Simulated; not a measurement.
**linear Re chain: one bond drawn out**

How fast does the current decay across a gap in a linear Re chain?

Main program and level: unnamed code; DFT PBEsol, plane waves, PAW; relaxation of a chain's period, in the first sound run; inputs show where later runs differ.

## 1. The starting structure

The cell holds 1 atom: 1 Re. Its edges and angles: a = 7.500 Å, b = 7.500 Å, c = 2.809 Å, α = 90.0°, β = 90.0°, γ = 90.0°. Vacuum lies along a and b. The structure's axis is c.

## 2. The relaxed wire

Band widths follow the bond lengths, so the chain is relaxed first. The atoms and the third cell vector are free; the box across stays fixed as vacuum. Moments are seeded so that a magnetic state can form if it lies lower. A Fermi-Dirac smearing is set since the result may be a metal. The pressure printed is a third of the stress's trace over the whole box, vacuum included; only the stress along the axis is relaxed.

input.yaml

```yaml
crystal:
  lattice:
    - [7.5, 0.0, 0.0]
    - [0.0, 7.5, 0.0]
    - [0.0, 0.0, 2.8086]
  atoms:
    - { symbol: Re, position: [0.5, 0.5, 0.0], spin: 2.0 }
magnetization:
  spin_polarized: true
kpoints:
  mp_grid: { grid: [1, 1, 29] }
scf:
  occupations: { method: fermi_dirac, width: 0.05 }
hamiltonian:
  xc: pbesol
relax:
  cell: { fix: [a, b, alpha, beta, gamma] }
  max_steps: 60
```

The run is started by

```bash
> dft run input.yaml --threads 4 --pin off --max-ram 8192MiB --backend cpu --events-out ev --progress --plain --runs-dir out
```

Numbers of over 12 decimals in the logs are rounded to 6 here.

The log of the run:

```text
Engine: dft, aarch64-unknown-linux-gnu
Pseudopotentials: kind: paw
Pseudopotential: Re, paw, valence charge 15, recommended cutoff 420 eV (normal), Re.paw
Functional definition: PBEsol
  exchange = pbesol_x
  correlation = pbesol_c
Crystal: 1 atoms, lattice volume = 157.984 Å³
Basis set: ecut = 420 eV, 3129 PW (Γ), exchange–correlation on 108×108×40 points (8 copies of the dense FFT grid, shifted against one another)
Bands: 13, of which v1, the nominal top of the filled ones, is band 8 counted from 1 (7 counted from 0)
Symmetry: 16 space group operations
Space group: P4/mmm (ITA 123), of the structure as read, at distance tolerance 5.4e-5 Å
Magnetic group: BNS 123.339 (UNI 999), of the structure as read, at distance tolerance 5.4e-5 Å
k-points: 15 of 29
Non-local potential: Re, projectors of the file, l = 0: 3, l = 1: 2, l = 2: 2, l = 3: 1
PAW form: soft (Blöchl's): semilocal exchange-correlation on the pseudo side does not see the compensation charge
PAW frozen core: Re, regenerated for the run's functional, and the local potential with it (the file was generated under x = pbe(κ = 0.804, μ = 0.219515), c = pbe(β = 0.066725))
PAW one-centre angular grid: Re, 590 points (default); XC on 64 Gauss nodes
Initial density: superposition of atomic densities (neutral atoms: chi_scale 0, normalization atom)
Starting moments: Σ|m| = 2 μB on 1 of 1 site
Initial wavefunctions: pseudopotential atomic-orbital guess
Functional: x = pbesol(κ = 0.804, μ = 0.123457), c = pbesol(β = 0.046)
iter 1 solved again at ethr=2.19e-3 eV; its pass at ethr=3.10e-3 eV (dr2=3.28e-1 eV) is discarded
SCF iter   1: F=—  HF=-10729.818733 eV  |F-HF|=—  |Δ(HF+E_count)|=         —  Δρ=1.83e-2 (↑1.24e-2 ↓1.83e-2)  dr2=3.34e-1  dr2_m=3.08e-1  M=2.516 μB ∫|m|=2.516 μB  β_m=0.30  ethr=2.19e-3  ⟨swp⟩=1.0  Hψ=2720  notcnv=0
Mixer restart at iter 1: flushing history
preconditioner: auto → LDOS  [metal: Δε(μ)=0.025 eV  Ē_g=4.530 eV  σ=0.050 eV  W_gap=0.12  n_scr=12 (ndim 8)  ℏωp=7.8 eV  f_vac=0.634  D(μ)=3.09/eV (n_scr^D=20)]
spin=Collinear: LDOS preconditioning applied to the charge; magnetization (m = ρ↑ − ρ↓) channel mixes plain (no charge-response kernel on spin).
SCF iter   2: F=—  HF=-10729.871456 eV  |F-HF|=—  |Δ(HF+E_count)|=   5.27e-2  Δρ=1.33e-2 (↑1.08e-2 ↓1.33e-2)  dr2=1.43e-1  dr2_m=1.93e-1  M=2.664 μB ∫|m|=2.664 μB  β_m=0.65  ethr=2.19e-3  ⟨swp⟩=1.9  Hψ=441  notcnv=0
SCF iter   3: F=—  HF=-10730.227790 eV  |F-HF|=—  |Δ(HF+E_count)|=         —  Δρ=6.22e-3 (↑6.22e-3 ↓5.57e-3)  dr2=1.35e-2  dr2_m=4.67e-2  M=3.307 μB ∫|m|=3.308 μB  β_m=0.65  ethr=9.54e-4  ⟨swp⟩=3.2  Hψ=894  notcnv=0  defer=1
Mixer restart at iter 3: flushing history
SCF iter   4: F=—  HF=-10730.227461 eV  |F-HF|=—  |Δ(HF+E_count)|=   3.29e-4  Δρ=2.66e-3 (↑2.66e-3 ↓2.38e-3)  dr2=5.12e-3  dr2_m=8.16e-3  M=3.347 μB ∫|m|=3.347 μB  β_m=0.82  ethr=9.02e-5  ⟨swp⟩=2.5  Hψ=802  notcnv=0  defer=5
SCF iter   5: F=—  HF=-10730.229526 eV  |F-HF|=—  |Δ(HF+E_count)|=   2.06e-3  Δρ=2.23e-4 (↑1.83e-4 ↓2.23e-4)  dr2=2.43e-4  dr2_m=2.96e-5  M=3.375 μB ∫|m|=3.375 μB  β_m=0.91  ethr=3.42e-5  ⟨swp⟩=2.5  Hψ=711  notcnv=0  defer=5
SCF iter   6: F=—  HF=-10730.229638 eV  |F-HF|=—  |Δ(HF+E_count)|=   1.13e-4  Δρ=4.08e-5 (↑4.08e-5 ↓3.36e-5)  dr2=4.62e-6  dr2_m=7.91e-7  M=3.374 μB ∫|m|=3.375 μB  β_m=0.90  ethr=1.62e-6  ⟨swp⟩=2.0  Hψ=641  notcnv=0  defer=5
SCF iter   7: F=—  HF=-10730.229634 eV  |F-HF|=—  |Δ(HF+E_count)|=   4.80e-6  Δρ=5.67e-6 (↑3.35e-6 ↓5.67e-6)  dr2=1.04e-7  dr2_m=1.32e-8  M=3.375 μB ∫|m|=3.375 μB  β_m=0.94  ethr=3.08e-8  ⟨swp⟩=2.2  Hψ=623  notcnv=0  defer=5
SCF iter   8: F=-10730.229634 eV  HF=-10730.229634 eV  |F-HF|=3.30e-9  |Δ(HF+E_count)|=   9.09e-8  Δρ=1.47e-6 (↑1.47e-6 ↓1.32e-6)  dr2=7.32e-9  dr2_m=8.12e-10  M=3.374 μB ∫|m|=3.375 μB  ethr=6.67e-10  ⟨swp⟩=2.2  Hψ=1297  notcnv=0
SCF 1 converged in 8 iterations: F = -10730.229634 eV  dr2 = 7.32e-9
  greatest PAW one-centre occupation: 0.999 electrons in one spin orbital (limit 2), on the Re atom at site 0 (counted from 0), in its partial waves of l = 0
relax step   1: F+E_penalty+E_count = -10730.22963366 eV  Δ(F+E_penalty+E_count) = +0.000e0 eV  max|allowed force component| = 0.000e0 eV/Å  Δτ_max = 0.0000 Å  P = -2.736 GPa  Ω = 157.984 Å³  fix = [a, b, alpha, beta, gamma]  reactions: a -0.133, b -0.133 GPa  (8 SCF iters, dr2 threshold 1.00e-7 eV, accepted)
Crystal: 1 atoms, lattice volume = 150.282 Å³
Basis set: ecut = 420 eV, 3009 PW (Γ), exchange–correlation on 108×108×40 points (8 copies of the dense FFT grid, shifted against one another)
Initial density: handed on by an earlier stage of this run
Starting moments: Σ|m| = 2 μB on 1 of 1 site; this step starts from the density that it was given
Initial wavefunctions: those handed on with the density
iter 1 solved again at ethr=3.73e-5 eV; its pass at ethr=3.10e-3 eV (dr2=5.59e-3 eV) is discarded
SCF iter   1: F=—  HF=-10730.601537 eV  |F-HF|=—  |Δ(HF+E_count)|=         —  Δρ=3.42e-3 (↑3.42e-3 ↓3.04e-3)  dr2=5.94e-3  dr2_m=1.20e-2  M=3.174 μB ∫|m|=3.175 μB  β_m=0.30  ethr=3.73e-5  ⟨swp⟩=1.3  Hψ=2855  notcnv=0
preconditioner: auto → LDOS  [metal: Δε(μ)=0.136 eV  Ē_g=5.118 eV  σ=0.050 eV  W_gap=0.47  n_scr=12 (ndim 8)  ℏωp=8.0 eV  f_vac=0.653  D(μ)=2.16/eV (n_scr^D=8)]
spin=Collinear: LDOS preconditioning applied to the charge; magnetization (m = ρ↑ − ρ↓) channel mixes plain (no charge-response kernel on spin).
SCF iter   2: F=—  HF=-10730.598500 eV  |F-HF|=—  |Δ(HF+E_count)|=   3.04e-3  Δρ=2.34e-3 (↑2.34e-3 ↓2.12e-3)  dr2=3.10e-3  dr2_m=5.57e-3  M=3.182 μB ∫|m|=3.183 μB  β_m=0.63  ethr=3.73e-5  ⟨swp⟩=1.9  Hψ=424  notcnv=0
SCF iter   3: F=—  HF=-10730.596722 eV  |F-HF|=—  |Δ(HF+E_count)|=   1.78e-3  Δρ=3.25e-4 (↑2.77e-4 ↓3.25e-4)  dr2=9.80e-5  dr2_m=4.92e-5  M=3.206 μB ∫|m|=3.207 μB  β_m=0.81  ethr=2.07e-5  ⟨swp⟩=2.0  Hψ=676  notcnv=0
SCF iter   4: F=—  HF=-10730.596998 eV  |F-HF|=—  |Δ(HF+E_count)|=   2.75e-4  Δρ=1.09e-4 (↑1.09e-4 ↓9.23e-5)  dr2=6.84e-6  dr2_m=1.12e-5  M=3.216 μB ∫|m|=3.217 μB  β_m=0.91  ethr=6.53e-7  ⟨swp⟩=2.3  Hψ=733  notcnv=0
SCF iter   5: F=—  HF=-10730.597013 eV  |F-HF|=—  |Δ(HF+E_count)|=   1.58e-5  Δρ=2.87e-5 (↑2.87e-5 ↓2.74e-5)  dr2=1.49e-7  dr2_m=1.02e-6  M=3.220 μB ∫|m|=3.220 μB  β_m=0.95  ethr=4.56e-8  ⟨swp⟩=2.5  Hψ=732  notcnv=0
SCF iter   6: F=—  HF=-10730.597016 eV  |F-HF|=—  |Δ(HF+E_count)|=   2.09e-6  Δρ=7.00e-6 (↑7.00e-6 ↓5.43e-6)  dr2=2.41e-8  dr2_m=4.62e-8  M=3.221 μB ∫|m|=3.222 μB  β_m=0.98  ethr=9.94e-10  ⟨swp⟩=2.3  Hψ=738  notcnv=0
[...]
relax step   5: F+E_penalty+E_count = -10731.10504284 eV  Δ(F+E_penalty+E_count) = -1.342e-2 eV  max|allowed force component| = 0.000e0 eV/Å  Δτ_max = 0.0000 Å  P = -0.228 GPa  Ω = 132.713 Å³  energy of the carried Pulay correction = +1.682e-3 eV  fix = [a, b, alpha, beta, gamma]  reactions: a -0.176, b -0.176 GPa  (8 SCF iters, dr2 threshold 1.00e-7 eV, accepted)
[...]
relax step   6: F+E_penalty+E_count = -10731.27634876 eV  Δ(F+E_penalty+E_count) = -1.713e-1 eV  max|allowed force component| = 0.000e0 eV/Å  Δτ_max = 0.0000 Å  P = -2.649 GPa  Ω = 132.179 Å³  energy of the carried Pulay correction = +1.721e-3 eV  fix = [a, b, alpha, beta, gamma]  reactions: a -0.174, b -0.174 GPa  (19 SCF iters, dr2 threshold 1.00e-7 eV, accepted)
[...]
relax step   7: F+E_penalty+E_count = -10731.45706327 eV  Δ(F+E_penalty+E_count) = -1.807e-1 eV  max|allowed force component| = 0.000e0 eV/Å  Δτ_max = 0.0000 Å  P = +0.322 GPa  Ω = 124.477 Å³  energy of the carried Pulay correction = +2.300e-3 eV  fix = [a, b, alpha, beta, gamma]  reactions: a -0.174, b -0.174 GPa  (10 SCF iters, dr2 threshold 1.00e-7 eV, accepted)
[...]
relax step   8: F+E_penalty+E_count = -10731.46023498 eV  Δ(F+E_penalty+E_count) = -3.172e-3 eV  max|allowed force component| = 0.000e0 eV/Å  Δτ_max = 0.0000 Å  P = -0.179 GPa  Ω = 125.418 Å³  energy of the carried Pulay correction = +2.228e-3 eV  fix = [a, b, alpha, beta, gamma]  reactions: a -0.174, b -0.174 GPa  (9 SCF iters, dr2 threshold 1.00e-7 eV, accepted)
[...]
relax step   9: F+E_penalty+E_count = -10731.46031642 eV  Δ(F+E_penalty+E_count) = -8.143e-5 eV  max|allowed force component| = 0.000e0 eV/Å  Δτ_max = 0.0000 Å  P = -0.117 GPa  Ω = 125.296 Å³  energy of the carried Pulay correction = +2.237e-3 eV  fix = [a, b, alpha, beta, gamma]  reactions: a -0.174, b -0.174 GPa  (8 SCF iters, dr2 threshold 8.85e-8 eV, accepted)
Basis set: ecut = 420 eV, 2463 PW (Γ), exchange–correlation on 108×108×30 points (8 copies of the dense FFT grid, shifted against one another)
Initial wavefunctions: pseudopotential atomic-orbital guess (no wavefunctions were taken with the density)
iter 1 solved again at ethr=1.16e-7 eV; its pass at ethr=3.10e-3 eV (dr2=1.74e-5 eV) is discarded
SCF iter   1: F=—  HF=-10731.458986 eV  |F-HF|=—  |Δ(HF+E_count)|=         —  Δρ=9.81e-5 (↑9.80e-5 ↓9.81e-5)  dr2=6.19e-6  dr2_m=8.68e-12  M=0.000 μB ∫|m|=0.000 μB  β_m=0.65  ethr=1.16e-7  ⟨swp⟩=3.7  Hψ=3466  notcnv=0
preconditioner: auto → LDOS  [metal: Δε(μ)=0.007 eV  Ē_g=6.495 eV  σ=0.050 eV  W_gap=0.04  n_scr=8 (ndim 8)  ℏωp=8.8 eV  f_vac=0.657  D(μ)=2.01/eV (n_scr^D=12)]
spin=Collinear: LDOS preconditioning applied to the charge; magnetization (m = ρ↑ − ρ↓) channel mixes plain (no charge-response kernel on spin).
SCF iter   2: F=—  HF=-10731.458987 eV  |F-HF|=—  |Δ(HF+E_count)|=   1.17e-6  Δρ=3.22e-5 (↑3.22e-5 ↓3.22e-5)  dr2=5.98e-7  dr2_m=5.13e-12  M=0.000 μB ∫|m|=0.000 μB  β_m=0.60  ethr=4.13e-8  ⟨swp⟩=2.3  Hψ=532  notcnv=0
SCF iter   3: F=—  HF=-10731.458987 eV  |F-HF|=—  |Δ(HF+E_count)|=   1.77e-7  Δρ=3.82e-6 (↑3.80e-6 ↓3.82e-6)  dr2=2.28e-8  dr2_m=2.63e-12  M=0.000 μB ∫|m|=0.000 μB  β_m=0.73  ethr=3.99e-9  ⟨swp⟩=2.3  Hψ=564  notcnv=0
SCF iter   4: F=—  HF=-10731.458987 eV  |F-HF|=—  |Δ(HF+E_count)|=   1.94e-8  Δρ=5.24e-7 (↑5.07e-7 ↓5.24e-7)  dr2=7.77e-10  dr2_m=1.36e-12  M=0.000 μB ∫|m|=0.000 μB  β_m=0.76  ethr=1.52e-10  ⟨swp⟩=1.9  Hψ=466  notcnv=0
SCF iter   5: F=—  HF=-10731.458987 eV  |F-HF|=—  |Δ(HF+E_count)|=   4.13e-9  Δρ=1.05e-7 (↑1.05e-7 ↓9.71e-8)  dr2=2.59e-11  dr2_m=8.26e-13  M=0.000 μB ∫|m|=0.000 μB  β_m=0.80  ethr=5.18e-12  ⟨swp⟩=2.3  Hψ=573  notcnv=0
SCF iter   6: F=—  HF=-10731.458987 eV  |F-HF|=—  |Δ(HF+E_count)|=  2.47e-10  Δρ=5.64e-8 (↑5.64e-8 ↓4.14e-8)  dr2=8.93e-12  dr2_m=3.91e-13  M=0.000 μB ∫|m|=0.000 μB  β_m=0.67  ethr=1.00e-12  ⟨swp⟩=1.7  Hψ=448  notcnv=0
SCF iter   7: F=-10731.458987 eV  HF=-10731.458987 eV  |F-HF|=3.64e-12  |Δ(HF+E_count)|=  4.18e-11  Δρ=1.26e-8 (↑1.26e-8 ↓1.06e-8)  dr2=2.07e-13  dr2_m=5.98e-14  M=0.000 μB ∫|m|=0.000 μB  ethr=1.00e-12  ⟨swp⟩=3.8  Hψ=1458  notcnv=0
the starting moments were not kept: the SCF closed with an absolute magnetisation of 2.0e-6 μB, where they sum to 2 μB in size (1 site). That is at most 0.1 of that sum. Measured as dr2_m measures the in/out step, that magnetisation stands 9.8e-13 eV from none, at or under the dr2_threshold of 1.0e-11 eV: it is no larger than a step whose dr2_m would equal this threshold.
SCF 10 converged in 7 iterations: F = -10731.458987 eV  dr2 = 2.07e-13
relax step  10: F+E_penalty+E_count = -10731.45898691 eV  Δ(F+E_penalty+E_count) = +1.330e-3 eV  max|allowed force component| = 0.000e0 eV/Å  Δτ_max = 0.0000 Å  P = -0.121 GPa  Ω = 125.296 Å³  fix = [a, b, alpha, beta, gamma]  reactions: a -0.176, b -0.176 GPa  stress off target by 1.12e-2 GPa on what of the cell is left free  SCF on the basis re-selected at this cell (its energy is not comparable with the rows above)  (7 SCF iters)
basis re-selected at this cell: Δ(F+E_penalty+E_count) = +1.330e-3 eV, ΔP = -0.005 GPa vs the last step (what re-selecting the basis moved, of the pressure what is left beyond the Pulay correction that the steps carried, after the strain that the cell walked since its last selection, with what the two solves' SCF thresholds leave and, on support functions, any second-order correction that the steps lacked; it is no measure of the basis error at this ecutwfc). The dense FFT grid was sized anew with the basis: this SCF ran on 54×54×15 points, the steps before it on 54×54×20, so part of this shift can come from that change (see relax.cell in the input reference). [rest of the remark cut]
SCF converged after 7 iterations
Magnetization: 0.0000 μB (7.5000 up, 7.5000 down)
Absolute magnetization: 0.0000 μB (∫|ρ↑−ρ↓|, with the PAW one-centre terms)
Spin contamination: 0.0000 ħ² per cell (⟨S²⟩ above its minimum at these occupations)
Per-site moments (μB) at R_I (Å): [(1.0109030074590892e-6, 0.918841)]
Free energy (F): -10731.458987 eV
Harris-Foulkes:  -10731.458987 eV  (|F-HF|=3.64e-12)
Internal energy: -10731.444096 eV  (E = F + TS)
E sigma→0 (E₀):  -10731.451542 eV
Entropy (-TS):   -0.014891 eV (-14.891 meV/atom)
Fermi energy:    -1.639771 eV
--- Per-component energies (eV) ---
  E_band       = -447.675591
  E_kinetic    = 536.758619
  E_local      = -3580.426918  (includes V_loc(G=0)·N_el)
  E_nonlocal   = 58.061082
  E_hartree    = 1490.870639
  E_xc         = -395.054311
  E_vxc        = -296.022943  (∫ρ·V_xc dr)
  E_paw        = -8532.892137  (= ΣΔE_a)
  E_vpaw       = -147.786657  (= ΣTr[D̂ρ^β])
  E_aug_tail   = -0.000077  (compensation charges beyond the density's cutoff)
  E_ewald      = -308.994255
  E_core_change = 0.233262  (= ΣΔE_core)
  E_smearing   = -0.014891  (= −TS)
  E_closure    = -0.000000  (closes the sum)
  Σ components = -10731.458987   (vs F -10731.458987, Δ=0.00e0)
--- Forces (eV/Å), atoms counted from 1 ---
  atom   1  Re     0.00000000    -0.00000000     0.00000000
  max |Σ_I F_I| component: 1.64e-28 eV/Å
--- Stress (GPa, compression-positive) ---
       -0.176287       0.000000       0.000000
        0.000000      -0.176287       0.000000
        0.000000       0.000000      -0.011218
  P = ⅓ Tr σ = -0.1213 GPa (-1.213 kbar)
--- Relaxed structure (9 steps of the walk, 9 accepted, 1 SCFs on fresh bases) ---
  F+E_penalty+E_count = -10731.45898691 eV   max|allowed force component| = 0.000e0 eV/Å   (the final SCF, on the basis selected at the relaxed cell)
  cell:  # Å, volume = 125.2965 Å³
    - [7.5, 0.0, 0.0]
    - [0.0, 7.5, 0.0]
    - [0.0, 0.0, 2.227493]
  atoms:
    - { symbol: Re, position: [0.5, 0.5, 0.0] }
```

Wall time 11 s (4 threads of Arm Neoverse V2, shared host); peak memory 0.42 GiB.

The steps of the relaxation:

```
step  energy less that of the first step (eV)  largest force component (eV/Å)  pressure (GPa)  volume (Å³)
   1                                   0.0000                          0.0000           -2.74       157.98
   2                                  -0.3674                          0.0000           -2.51       150.28
   3                                  -0.6794                          0.0000           -1.95       142.58
   4                                  -0.8620                          0.0000           -0.67       134.88
   5                                  -0.8754                          0.0000           -0.23       132.71
   6                                  -1.0467                          0.0000           -2.65       132.18
   7                                  -1.2274                          0.0000            0.32       124.48
   8                                  -1.2306                          0.0000           -0.18       125.42
   9                                  -1.2307                          0.0000           -0.12       125.30
 10*                                  -1.2294                          0.0000           -0.12       125.30
```

Relaxation steps marked * repeat the geometry before them on a plane-wave basis chosen anew for their cell, so energy and pressure can jump there.

```
cell as run  before  after   change
      c (Å)   2.809  2.227  -20.7 %
```

The relaxed structure:

```xyz
1
Lattice="7.5000 0.0000 0.0000 0.0000 7.5000 0.0000 0.0000 0.0000 2.2275" Properties=species:S:1:pos:R:3
Re    3.7500    3.7500    0.0000
```

This step gave:

| Property | Result |
| --- | --- |
| energy at zero smearing | -10731.4515 eV |
| cell length along the wire | 2.227 Å |

The cell's length comes to 2.227 Å with no moment. That is -21 % against the start, more than a small adjustment.

The cell shrank by 20.7 % in its periodic edges.

(Continued in part 2 of 4.)

[Logs are printed without paths, hosts, clocks, repeated set-up lines and the standing remarks that a program may print on its own settings, such as how far it seeks lower states.]

[Hosts, paths, dates, database ids (printed as entryN), source tags and the programs' standing remarks are cut or masked in the printed files.]
